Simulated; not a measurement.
**Pd(111) + 1 layer Ru(0001) / 4.0 Å vacuum / Pd(111) under bias**

How does Pd(111) + 1 layer Ru(0001) / 4.0 Å vacuum / Pd(111) conduct as the bias rises, and where does the voltage fall?

Calculated with an electronic-structure code; plane-wave DFT, PBE, PAW files; density and current solved under bias between two reservoirs (Landauer), atoms on ideal sites; PAW set soft_1, in the first sound run; inputs show where later runs differ.

**1. The structure**

The cell holds 23 atoms: 22 Pd and 1 Ru. Cell: a = 2.751 Å, b = 2.751 Å, c = 65.074 Å, α = 90.0°, β = 90.0°, γ = 120.0°. It derives from Pd and Ru. Regions: left lead, 12 atoms (11 Pd and 1 Ru); right lead, 11 atoms (11 Pd). Vacuum lies along c.

**2. The bias sweep**

The density is solved on a 8×8 mesh with one point along the slab's normal, since vacuum closes the cell; the transmission takes a finer 24×24 mesh, because tunnelling weighs small parts of the zone. The current is taken at 300 K, and the energy step of 0.036 eV resolves that Fermi function; the density is filled with the wider smearing of 0.1 eV, which the coarser mesh needs. The outer part of each lead acts as a reservoir. Both signs of the bias are run because the two electrodes differ.

input.yaml reads:

```yaml
crystal:
  lattice:
    - [2.7505039575, 0.0, 0.0]
    - [-1.3752519787, 2.3820063004, 0.0]
    - [0.0, 0.0, 65.074390984]
  atoms:
    - { symbol: Pd, position: [0.0, 0.0, 0.1075691973] }
    - { symbol: Pd, position: [0.3333333333, 0.6666666667, 0.1420801169] }
    - { symbol: Pd, position: [0.6666666667, 0.3333333333, 0.1765910365] }
    - { symbol: Pd, position: [0.0, 0.0, 0.2111019561] }
    - { symbol: Pd, position: [0.3333333333, 0.6666666667, 0.2456128758] }
    - { symbol: Pd, position: [0.6666666667, 0.3333333333, 0.2801237954] }
    - { symbol: Pd, position: [0.0, 0.0, 0.314634715] }
    - { symbol: Pd, position: [0.3333333333, 0.6666666667, 0.3491456347] }
    - { symbol: Pd, position: [0.6666666667, 0.3333333333, 0.3836565543] }
    - { symbol: Pd, position: [0.0, 0.0, 0.4181674739] }
    - { symbol: Pd, position: [0.3333333333, 0.6666666667, 0.4526783935] }
    - { symbol: Ru, position: [0.6666666667, 0.3333333333, 0.4858534937] }
    - { symbol: Pd, position: [0.3333333333, 0.6666666667, 0.5473216065] }
    - { symbol: Pd, position: [0.6666666667, 0.3333333333, 0.5818325261] }
    - { symbol: Pd, position: [0.0, 0.0, 0.6163434457] }
    - { symbol: Pd, position: [0.3333333333, 0.6666666667, 0.6508543653] }
    - { symbol: Pd, position: [0.6666666667, 0.3333333333, 0.685365285] }
    - { symbol: Pd, position: [0.0, 0.0, 0.7198762046] }
    - { symbol: Pd, position: [0.3333333333, 0.6666666667, 0.7543871242] }
    - { symbol: Pd, position: [0.6666666667, 0.3333333333, 0.7888980439] }
    - { symbol: Pd, position: [0.0, 0.0, 0.8234089635] }
    - { symbol: Pd, position: [0.3333333333, 0.6666666667, 0.8579198831] }
    - { symbol: Pd, position: [0.6666666667, 0.3333333333, 0.8924308027] }
kpoints:
  mp_grid: { grid: [8, 8, 1] }
hamiltonian:
  xc: pbe
  pseudopotentials: { kind: paw, paw: { folder: soft_1 } }
scf:
  occupations: { method: fermi_dirac, width: 0.1 }
  max_iter: 80
output:
  current_voltage:
    leads: [[4, 5], [16, 17]]
    bias: [0.5, -0.5, 1.0, -1.0]
    kmesh: [24, 24]
    de: 0.036
    electrode_ends: [11, 12]
  write_potential: true
  write_density: true
  volumetric_format: npy
  elf: true
```

Run with:

```bash
dft run input.yaml --threads 4 --pin off --max-ram 15360MiB --backend cpu --events-out ev --progress --plain --runs-dir out
```

Numbers of over 12 decimals in the logs are rounded to 6 here.

What it wrote:

```text
Engine: dft, x86_64-unknown-linux-gnu
Pseudopotentials: kind: paw
Pseudopotential: Pd, paw, valence charge 18, recommended cutoff 420 eV (normal), soft_1/Pd.paw
Pseudopotential: Ru, paw, valence charge 16, recommended cutoff 420 eV (normal), soft_1/Ru.paw
Functional definition: PBE
  parameter kappa = 0.804
  parameter beta = 0.066725
  exchange = pbe_x(kappa = kappa, mu = beta*pi^2/3)
  correlation = pbe_c(beta = beta)
Crystal: 23 atoms, lattice volume = 426.349 Å³
Basis set: ecut = 420 eV, 8359 PW (Γ)
Bands: 248, of which v1, the nominal top of the filled ones, is band 206 counted from 1 (205 counted from 0)
Symmetry: 6 space group operations
Space group: P3m1 (ITA 156), of the structure as read, at distance tolerance 7.5e-5 Å
k-points: 10 of 64 (time reversal used)
Non-local potential: Pd, projectors of the file, l = 0: 2, l = 1: 2, l = 2: 2, l = 3: 1
Non-local potential: Ru, projectors of the file, l = 0: 3, l = 1: 2, l = 2: 2, l = 3: 1
PAW form: soft (Blöchl's): semilocal exchange-correlation on the pseudo side does not see the compensation charge
PAW one-centre angular grid: Pd, 590 points (default); XC on 64 Gauss nodes
PAW one-centre angular grid: Ru, 590 points (default); XC on 64 Gauss nodes
Initial wavefunctions: pseudopotential atomic-orbital guess
Functional: x = pbe(κ = 0.804, μ = 0.219515), c = pbe(β = 0.066725)
SCF iter   1: F=—  HF=-159306.812715 eV  |F-HF|=—  |Δ(HF+E_count)|=         —  Δρ=1.60e-1  dr2=1.01e3  ethr=3.10e-3  ⟨swp⟩=5.7  Hψ=8802  notcnv=0  defer=96
preconditioner: auto → LDOS  [metal: Δε(μ)=0.008 eV  Ē_g=7.584 eV  σ=0.100 eV  W_gap=0.02  n_scr=134 (ndim 8)  ℏωp=27.2 eV  f_vac=0.192  D(μ)=46.58/eV (n_scr^D=542)  β→1.0]
SCF iter   2: F=—  HF=-159345.715702 eV  |F-HF|=—  |Δ(HF+E_count)|=    3.89e1  Δρ=2.44e-1  dr2=4.53e3  ethr=3.10e-3  ⟨swp⟩=3.8  Hψ=6567  notcnv=0  defer=180  recentre
SCF iter   3: F=—  HF=-159300.651546 eV  |F-HF|=—  |Δ(HF+E_count)|=    4.51e1  Δρ=1.01e-1  dr2=1.07e3  ethr=3.10e-3  ⟨swp⟩=3.2  Hψ=6324  notcnv=0  defer=271
SCF iter   4: F=—  HF=-159281.063824 eV  |F-HF|=—  |Δ(HF+E_count)|=    1.96e1  Δρ=3.39e-2  dr2=9.18e1  ethr=3.10e-3  ⟨swp⟩=2.8  Hψ=4287  notcnv=0  defer=185
SCF iter   5: F=—  HF=-159284.792333 eV  |F-HF|=—  |Δ(HF+E_count)|=    3.73e0  Δρ=7.91e-2  dr2=1.31e3  ethr=3.10e-3  ⟨swp⟩=2.0  Hψ=3816  notcnv=0  defer=193  recentre
SCF iter   6: F=—  HF=-159281.445896 eV  |F-HF|=—  |Δ(HF+E_count)|=    3.35e0  Δρ=4.35e-2  dr2=2.63e2  ethr=3.10e-3  ⟨swp⟩=2.0  Hψ=2949  notcnv=0  defer=196
SCF iter   7: F=—  HF=-159280.081394 eV  |F-HF|=—  |Δ(HF+E_count)|=    1.36e0  Δρ=7.37e-3  dr2=3.35e0  ethr=3.10e-3  ⟨swp⟩=2.5  Hψ=3740  notcnv=0  defer=193
SCF iter   8: F=—  HF=-159280.079361 eV  |F-HF|=—  |Δ(HF+E_count)|=   2.03e-3  Δρ=4.47e-3  dr2=3.39e0  ethr=8.14e-4  ⟨swp⟩=1.8  Hψ=2462  notcnv=0  defer=195
SCF iter   9: F=—  HF=-159280.073717 eV  |F-HF|=—  |Δ(HF+E_count)|=   5.64e-3  Δρ=2.43e-3  dr2=3.46e-1  ethr=8.14e-4  ⟨swp⟩=1.1  Hψ=2348  notcnv=0  defer=195
SCF iter  10: F=—  HF=-159280.067797 eV  |F-HF|=—  |Δ(HF+E_count)|=   5.92e-3  Δρ=2.24e-3  dr2=4.26e-1  ethr=8.40e-5  ⟨swp⟩=1.8  Hψ=2737  notcnv=0  defer=195
SCF iter  11: F=—  HF=-159280.066405 eV  |F-HF|=—  |Δ(HF+E_count)|=   1.39e-3  Δρ=1.24e-3  dr2=1.77e-1  ethr=8.40e-5  ⟨swp⟩=1.3  Hψ=2301  notcnv=0  defer=195
SCF iter  12: F=—  HF=-159280.065751 eV  |F-HF|=—  |Δ(HF+E_count)|=   6.54e-4  Δρ=2.52e-4  dr2=1.16e-2  ethr=4.29e-5  ⟨swp⟩=1.7  Hψ=2563  notcnv=0  defer=195
SCF iter  13: F=—  HF=-159280.065740 eV  |F-HF|=—  |Δ(HF+E_count)|=   1.08e-5  Δρ=7.81e-5  dr2=1.15e-3  ethr=2.82e-6  ⟨swp⟩=2.1  Hψ=3268  notcnv=0  defer=195
SCF iter  14: F=—  HF=-159280.065717 eV  |F-HF|=—  |Δ(HF+E_count)|=   2.30e-5  Δρ=6.34e-5  dr2=6.89e-4  ethr=2.79e-7  ⟨swp⟩=1.9  Hψ=2689  notcnv=0  defer=195
SCF iter  15: F=—  HF=-159280.065708 eV  |F-HF|=—  |Δ(HF+E_count)|=   9.13e-6  Δρ=3.55e-5  dr2=1.58e-4  ethr=1.67e-7  ⟨swp⟩=1.0  Hψ=2284  notcnv=0  defer=195
SCF iter  16: F=—  HF=-159280.065721 eV  |F-HF|=—  |Δ(HF+E_count)|=   1.24e-5  Δρ=8.09e-6  dr2=7.05e-6  ethr=3.83e-8  ⟨swp⟩=1.5  Hψ=2768  notcnv=0  defer=195
SCF iter  17: F=—  HF=-159280.065985 eV  |F-HF|=—  |Δ(HF+E_count)|=   2.64e-4  Δρ=4.56e-6  dr2=2.59e-7  ethr=1.71e-9  ⟨swp⟩=1.7  Hψ=2869  notcnv=0  defer=195
SCF iter  18: F=-159280.065985 eV  HF=-159280.065985 eV  |F-HF|=1.21e-8  |Δ(HF+E_count)|=   2.18e-8  Δρ=1.68e-6  dr2=1.42e-8  ethr=2.43e-11  ⟨swp⟩=12.6  Hψ=10160  notcnv=0
SCF 1 converged in 18 iterations: F = -159280.065985 eV  dr2 = 1.42e-8
  greatest PAW one-centre occupation: 1.000 electrons in one spin orbital (limit 2), on the Ru atom at site 11 (counted from 0), in its partial waves of l = 0
bias +0 V, iteration  1: dr2 1.93e-1 eV, mean Fermi level 14.6712 eV
bias +0 V, iteration  2: dr2 4.25e-3 eV, mean Fermi level 14.6684 eV
bias +0 V, iteration  3: dr2 2.70e-3 eV, mean Fermi level 14.6738 eV
bias +0 V, iteration  4: dr2 3.01e-4 eV, mean Fermi level 14.6716 eV
bias +0 V, iteration  5: dr2 3.34e-5 eV, mean Fermi level 14.6719 eV
bias +0 V, iteration  6: dr2 6.95e-6 eV, mean Fermi level 14.6721 eV
bias +0 V, iteration  7: dr2 1.31e-6 eV, mean Fermi level 14.6721 eV
bias +0 V, iteration  8: dr2 1.90e-7 eV, mean Fermi level 14.6720 eV
bias +0 V, iteration  9: dr2 1.75e-8 eV, mean Fermi level 14.6720 eV
bias +0.5 V, iteration  1: dr2 2.30e3 eV, mean Fermi level 14.7047 eV
bias +0.5 V, iteration  2: dr2 4.15e2 eV, mean Fermi level 14.6636 eV
bias +0.5 V, iteration  3: dr2 3.03e1 eV, mean Fermi level 14.6672 eV
bias +0.5 V, iteration  4: dr2 6.35e-1 eV, mean Fermi level 14.6652 eV
bias +0.5 V, iteration  5: dr2 6.41e-3 eV, mean Fermi level 14.6639 eV
bias +0.5 V, iteration  6: dr2 9.31e-3 eV, mean Fermi level 14.6643 eV
bias +0.5 V, iteration  7: dr2 4.05e-3 eV, mean Fermi level 14.6646 eV
bias +0.5 V, iteration  8: dr2 7.32e-4 eV, mean Fermi level 14.6645 eV
bias +0.5 V, iteration  9: dr2 1.47e-5 eV, mean Fermi level 14.6645 eV
bias +0.5 V, iteration 10: dr2 3.59e-5 eV, mean Fermi level 14.6644 eV
bias +0.5 V, iteration 11: dr2 2.75e-6 eV, mean Fermi level 14.6644 eV
bias +0.5 V, iteration 12: dr2 5.14e-7 eV, mean Fermi level 14.6644 eV
bias +0.5 V, iteration 13: dr2 7.48e-8 eV, mean Fermi level 14.6644 eV
bias -0.5 V, iteration  1: dr2 9.98e-1 eV, mean Fermi level 14.6798 eV
bias -0.5 V, iteration  2: dr2 1.02e-1 eV, mean Fermi level 14.6793 eV
bias -0.5 V, iteration  3: dr2 7.36e-3 eV, mean Fermi level 14.6784 eV
bias -0.5 V, iteration  4: dr2 1.24e-3 eV, mean Fermi level 14.6787 eV
bias -0.5 V, iteration  5: dr2 6.89e-4 eV, mean Fermi level 14.6802 eV
bias -0.5 V, iteration  6: dr2 5.62e-5 eV, mean Fermi level 14.6794 eV
bias -0.5 V, iteration  7: dr2 6.29e-5 eV, mean Fermi level 14.6792 eV
bias -0.5 V, iteration  8: dr2 3.47e-6 eV, mean Fermi level 14.6792 eV
bias -0.5 V, iteration  9: dr2 7.60e-7 eV, mean Fermi level 14.6792 eV
bias -0.5 V, iteration 10: dr2 2.86e-7 eV, mean Fermi level 14.6792 eV
bias -0.5 V, iteration 11: dr2 3.04e-8 eV, mean Fermi level 14.6792 eV
bias +1 V, iteration  1: dr2 3.39e0 eV, mean Fermi level 14.6661 eV
bias +1 V, iteration  2: dr2 5.25e1 eV, mean Fermi level 14.6490 eV
bias +1 V, iteration  3: dr2 1.46e0 eV, mean Fermi level 14.6599 eV
bias +1 V, iteration  4: dr2 4.50e-1 eV, mean Fermi level 14.6594 eV
bias +1 V, iteration  5: dr2 8.04e-2 eV, mean Fermi level 14.6602 eV
bias +1 V, iteration  6: dr2 1.68e-2 eV, mean Fermi level 14.6604 eV
bias +1 V, iteration  7: dr2 6.78e-3 eV, mean Fermi level 14.6609 eV
[...]
bias -1 V, iteration 11: dr2 4.74e-4 eV, mean Fermi level 14.6838 eV
bias -1 V, iteration 12: dr2 4.57e-4 eV, mean Fermi level 14.6837 eV
bias -1 V, iteration 13: dr2 3.25e-5 eV, mean Fermi level 14.6837 eV
bias -1 V, iteration 14: dr2 1.44e-5 eV, mean Fermi level 14.6837 eV
bias -1 V, iteration 15: dr2 7.94e-6 eV, mean Fermi level 14.6837 eV
bias -1 V, iteration 16: dr2 7.34e-6 eV, mean Fermi level 14.6837 eV
bias -1 V, iteration 17: dr2 1.92e-6 eV, mean Fermi level 14.6837 eV
bias -1 V, iteration 18: dr2 1.79e-6 eV, mean Fermi level 14.6837 eV
bias -1 V, iteration 19: dr2 2.25e-7 eV, mean Fermi level 14.6837 eV
bias -1 V, iteration 20: dr2 1.15e-7 eV, mean Fermi level 14.6837 eV
bias -1 V, iteration 21: dr2 2.22e-7 eV, mean Fermi level 14.6837 eV
bias -1 V, iteration 22: dr2 3.22e-8 eV, mean Fermi level 14.6837 eV
transmission: 230 of 2257 steps passed
transmission: 452 of 2257 steps passed
[...]
transmission: 2257 of 2257 steps passed
WARN: The output density's exchange-correlation potential varies sharply where the density is thin. Do not read a vacuum level from v_tot or v_xc, or from such a field of the output density. On a cell that repeats whose density bears no net charge and no dipole along the vacuum's axis use v_es (v_loc + v_h of the components); under efield.dipole_correction with no amplitude use v_es + v_field, which holds any externa [...]
SCF converged after 18 iterations
Free energy (F): -159280.065985 eV
Harris-Foulkes:  -159280.065985 eV  (|F-HF|=1.21e-8)
Internal energy: -159278.648166 eV  (E = F + TS)
E sigma→0 (E₀):  -159279.357075 eV
Entropy (-TS):   -1.417819 eV (-61.644 meV/atom)
Fermi energy:    14.667651 eV
--- Per-component energies (eV) ---
  E_band       = -5231.399767
  E_kinetic    = 10329.927953
  E_local      = -764088.931203  (includes V_loc(G=0)·N_el)
  E_nonlocal   = 8570.941773
  E_hartree    = 376848.166143
  E_xc         = -3215.948294
  E_vxc        = -4066.904122  (∫ρ·V_xc dr)
  E_paw        = -87341.133927  (= ΣΔE_a)
  E_vpaw       = -9672.767824  (= ΣTr[D̂ρ^β])
  E_aug_tail   = 0.005964  (compensation charges beyond the density's cutoff)
  E_ewald      = 299618.323427
  E_smearing   = -1.417819  (= −TS)
  E_closure    = -0.000000  (closes the sum)
  Σ components = -159280.065985   (vs F -159280.065985, Δ=0.00e0)
--- Band table (eV; the first three rows and the last of 10) ---
  k-point 0: bands = [... 202 lower, 13.7906, 13.7906, 13.8823, 13.9220, 13.9220, 14.0354, 14.0354, 14.1631, ... 38 higher]
  k-point 1: bands = [... 202 lower, 13.6434, 13.7085, 13.7358, 13.8105, 13.8463, 13.9031, 13.9440, 14.0644, ... 38 higher]
  k-point 2: bands = [... 202 lower, 13.8722, 13.9106, 13.9421, 13.9960, 14.0866, 14.1607, 14.2045, 14.3253, ... 38 higher]
  k-point 9: bands = [... 202 lower, 14.6059, 14.6072, 14.6200, 14.6255, 14.9799, 19.4802, 19.4878, 19.5200, ... 38 higher]
--- Current–voltage curve ---
  leads      : [4, 5] from 7.00 to 29.46 and [16, 17] from 35.62 to 58.07 Å, reservoirs outside 21.29 and 43.78
  electrodes : end at 31.62 and 35.62 Å
  density    : 286 bands, filled at a thermal energy of 1.000e-1 eV; current at 300 K
  bias (V)   current (A)   every other point   every other energy   edges, levels   drop (V)   electrons moved   misfit (meV)   iterations
        +0      0.0000e0            0.0000e0             0.0000e0        0.0000e0     +0.000            0.00e0           30.5   9
      +0.5     9.0876e-6           9.2139e-6            9.0772e-6       3.4340e-8     +0.456           6.89e-3           29.1   13
      -0.5    -8.5338e-6          -8.4401e-6           -8.5141e-6       2.6489e-7     -0.448          -7.09e-3           33.3   11
        +1     1.9530e-5           1.9980e-5            1.9542e-5       2.0426e-8     +0.909           1.15e-2           27.2   21
        -1    -1.6191e-5          -1.5966e-5           -1.6195e-5       1.1921e-8     -0.898          -1.24e-2           37.2   22
  At 0 V the conductance is 1.7664e-5 S, 2.6961e14 S/m².
```

Elapsed: 18 min, on 4 threads of Intel Xeon Platinum 8259CL at 2.50GHz (Skylake/Cascade Lake), shared host; peak memory 3.3 GiB.

Numbers from this step:

| Property | Result |
| --- | --- |
| free energy | -159280.0660 eV |
| energy at zero smearing | -159279.3571 eV |
| Fermi energy | 14.67 eV |
| conductance at 0 V | 2.70e14 S/m² |
| conductance at 0 V per cell | 0.2280 G₀ |
| current at 0.5 V | 9.09e-6 A |
| voltage drop at 0.5 V | 0.4559 V |
| current at -0.5 V | -8.53e-6 A |
| voltage drop at -0.5 V | -0.4482 V |
| current at 1 V | 1.95e-5 A |
| voltage drop at 1 V | 0.9094 V |
| current at -1 V | -1.62e-5 A |
| voltage drop at -1 V | -0.8984 V |
| cell area | 6.552 Å² |
| I/V at the lowest positive bias, per cell | 0.2346 G₀ |

Cell area 6.552 Å². The current through one cell, I by bias:

| bias (V) | current through one cell, I (μA) |
| --- | --- |
| -1.000 | -16.2 |
| -0.500 | -8.53 |
| 0.000 | 0 |
| 0.500 | 9.09 |
| 1.000 | 19.5 |

Curves for up to five of the biases; the window between the two Fermi levels is ±V/2. Transmission per spin, zone mean against energy, zero at the mean Fermi level; read off at these points:

| energy (eV) | 0 V | 0.5 V | -0.5 V | 1 V | -1 V |
| --- | --- | --- | --- | --- | --- |
| -0.792 | - | - | - | 0.252 | 0.325 |
| -0.720 | - | - | - | 0.274 | 0.330 |
| -0.648 | - | - | - | 0.306 | 0.306 |
| -0.612 | - | - | - | 0.310 | 0.276 |
| -0.540 | - | 0.337 | 0.362 | 0.291 | 0.282 |
| -0.468 | - | 0.339 | 0.367 | 0.266 | 0.251 |
| -0.396 | - | 0.373 | 0.334 | 0.286 | 0.243 |
| -0.360 | - | 0.359 | 0.335 | 0.277 | 0.247 |
| -0.288 | 0.349 | 0.333 | 0.298 | 0.256 | 0.296 |
| -0.216 | 0.335 | 0.288 | 0.265 | 0.253 | 0.218 |
| -0.144 | 0.307 | 0.265 | 0.301 | 0.265 | 0.223 |
| -0.108 | 0.279 | 0.242 | 0.267 | 0.269 | 0.201 |
| -0.036 | 0.231 | 0.241 | 0.264 | 0.266 | 0.188 |
| 0.000 | 0.217 | 0.235 | 0.224 | 0.265 | 0.172 |
| 0.036 | 0.214 | 0.216 | 0.194 | 0.263 | 0.175 |
| 0.072 | 0.247 | 0.209 | 0.177 | 0.261 | 0.167 |
| 0.108 | 0.213 | 0.206 | 0.172 | 0.250 | 0.154 |
| 0.144 | 0.196 | 0.207 | 0.155 | 0.262 | 0.167 |
| 0.216 | 0.184 | 0.196 | 0.140 | 0.270 | 0.198 |
| 0.288 | 0.155 | 0.205 | 0.136 | 0.220 | 0.186 |
| 0.360 | - | 0.183 | 0.169 | 0.215 | 0.187 |
| 0.396 | - | 0.162 | 0.175 | 0.203 | 0.185 |
| 0.468 | - | 0.175 | 0.164 | 0.209 | 0.188 |
| 0.540 | - | 0.160 | 0.178 | 0.232 | 0.192 |
| 0.612 | - | - | - | 0.165 | 0.192 |
| 0.648 | - | - | - | 0.189 | 0.192 |
| 0.720 | - | - | - | 0.163 | 0.190 |
| 0.792 | - | - | - | 0.147 | 0.192 |

The open channels of the leads at 0 V, zone mean by energy, zero at the Fermi level:

| energy (eV) | channels left | channels right |
| --- | --- | --- |
| -0.288 | 1.96 | 1.95 |
| -0.252 | 1.99 | 1.96 |
| -0.216 | 1.90 | 1.90 |
| -0.180 | 1.91 | 1.90 |
| -0.144 | 1.93 | 1.90 |
| -0.108 | 1.79 | 1.78 |
| -0.072 | 1.73 | 1.67 |
| -0.036 | 1.45 | 1.37 |
| 0.000 | 1.25 | 1.25 |
| 0.036 | 1.12 | 1.09 |
| 0.072 | 1.06 | 1.09 |
| 0.108 | 0.929 | 0.908 |
| 0.144 | 0.898 | 0.856 |
| 0.180 | 0.908 | 0.908 |
| 0.216 | 0.887 | 0.679 |
| 0.252 | 0.648 | 0.601 |
| 0.288 | 0.502 | 0.502 |

Hartree potential energy less that at 0 V, planar mean against z:

| z (Å) | 0.5 V (eV) | -0.5 V (eV) | 1 V (eV) | -1 V (eV) |
| --- | --- | --- | --- | --- |
| 0.0 | -0.00977 | 0.00597 | -0.0114 | 0.0121 |
| 2.5 | 0.105 | -0.108 | 0.217 | -0.215 |
| 5.0 | 0.215 | -0.215 | 0.436 | -0.433 |
| 7.5 | 0.242 | -0.242 | 0.487 | -0.487 |
| 10.0 | 0.240 | -0.240 | 0.485 | -0.483 |
| 12.5 | 0.235 | -0.235 | 0.474 | -0.472 |
| 15.0 | 0.228 | -0.228 | 0.460 | -0.459 |
| 17.5 | 0.224 | -0.224 | 0.450 | -0.453 |
| 20.0 | 0.223 | -0.222 | 0.447 | -0.450 |
| 22.5 | 0.227 | -0.222 | 0.450 | -0.452 |
| 25.0 | 0.234 | -0.224 | 0.460 | -0.457 |
| 27.5 | 0.207 | -0.206 | 0.397 | -0.424 |
| 30.0 | 0.206 | -0.185 | 0.402 | -0.322 |
| 32.5 | 0.170 | -0.169 | 0.294 | -0.297 |
| 35.0 | -0.208 | 0.197 | -0.416 | 0.369 |
| 37.5 | -0.236 | 0.232 | -0.472 | 0.458 |
| 40.0 | -0.240 | 0.236 | -0.485 | 0.481 |
| 42.5 | -0.240 | 0.239 | -0.485 | 0.479 |
| 45.0 | -0.238 | 0.235 | -0.477 | 0.467 |
| 47.5 | -0.239 | 0.235 | -0.476 | 0.464 |
| 50.0 | -0.243 | 0.242 | -0.480 | 0.478 |
| 52.5 | -0.249 | 0.249 | -0.492 | 0.494 |
| 55.0 | -0.255 | 0.255 | -0.505 | 0.508 |
| 57.5 | -0.257 | 0.256 | -0.510 | 0.510 |
| 60.0 | -0.234 | 0.233 | -0.462 | 0.465 |
| 62.5 | -0.127 | 0.123 | -0.246 | 0.247 |

Electrostatic potential energy in the ca plane at fractional y = 0.333, with atoms of Pd and Ru within 0.2 Å of it. With pseudopotentials it is smooth inside the atoms' cores, unlike the true potential.

Values in eV, 5 rows by 16 columns, each cell a mean:
```
 13  12 -26   0  13  15  15  13  -8 -36  13  19  16  13   5 -29
 16   8 -48 -11  16  17  17  16 -22 -54   8  19  18  16  -3 -51
 12  12 -25   1  13  15  14  12  -7 -34  13  19  16  12   6 -27
 -3  14  10  14   3   6   6   1  13   8  18  19  10   0  15   9
 -3  14  10  14   2   6   7   2  13   9  18  19  10   0  15  10
```
Columns run along c (16.0 Å, from fractional 0.35 to 0.59 of the cell; values clipped at the 3rd and 97th percentile), rows up along a (2.8 Å). Atoms in or near the plane, at fractional coordinates: Pd at (0.38, 0.67), Ru at (0.49, 0.67), Pd at (0.58, 0.67).

Valence density in the ca plane at fractional y = 0.333, with atoms of Pd and Ru within 0.2 Å of it. It is the smooth field of the valence electrons, not physical close to the nuclei.

Values in e/Å³, 5 rows by 16 columns, each cell a mean:
```
 0  0  5  1  0  0  0  0  2  4  0  0  0  0  1  6
 0  1 11  3  0  0  0  0  3  8  0  0  0  0  2 12
 0  0  5  1  0  0  0  0  2  4  0  0  0  0  1  5
 1  0  1  0  1  1  1  1  0  1  0  0  1  1  0  1
 1  0  0  0  1  1  1  1  0  1  0  0  0  1  0  1
```
Columns run along c (16.0 Å, from fractional 0.35 to 0.59 of the cell), rows up along a (2.8 Å). Atoms in or near the plane, at fractional coordinates: Pd at (0.38, 0.67), Ru at (0.49, 0.67), Pd at (0.58, 0.67).

ELF in the ca plane at fractional y = 0.333, with atoms of Pd and Ru within 0.2 Å of it. It is the smooth field of the valence electrons, not physical close to the nuclei.

Ten even steps from '0' (0.06) to '9' (0.60), each cell a mean:
```
23222466642223222223233479741100012332224666
22223654552222221122233799972000012222236545
22223643552222211122333798982000012222236434
22223654652222221222233699962000012222225646
33322466532233322234333367631100012333223666
55422233322355432245533334433100013554222333
56522222222356532246633334443200013565322222
55422234322245432245433334432100013554222343
```
Columns run along c (16.0 Å, from fractional 0.35 to 0.59 of the cell), rows up along a (2.8 Å). Atoms in or near the plane, at fractional coordinates: Pd at (0.38, 0.67), Ru at (0.49, 0.67), Pd at (0.58, 0.67).

The biased cycles converged, and the potential of a lead differs from one period to the next by at most 37 meV, within some hundredths of an eV as wanted.

By hand: at 1 V the transmission averages 0.252 per spin between −V/2 and V/2, so I ≈ G0 T V = 7.748×10⁻⁵ S × 0.252 × 1 V = 2.0e-5 A, against 2.0e-5 A from the program's sum.

(Continued in part 2 of 2.)

[Logs are printed without paths, hosts, clocks, repeated set-up lines and the standing remarks that a program may print on its own settings, such as how far it seeks lower states.]

[Hosts, paths, dates, database ids (printed as entryN), source tags and the programs' standing remarks are cut or masked in the printed files.]
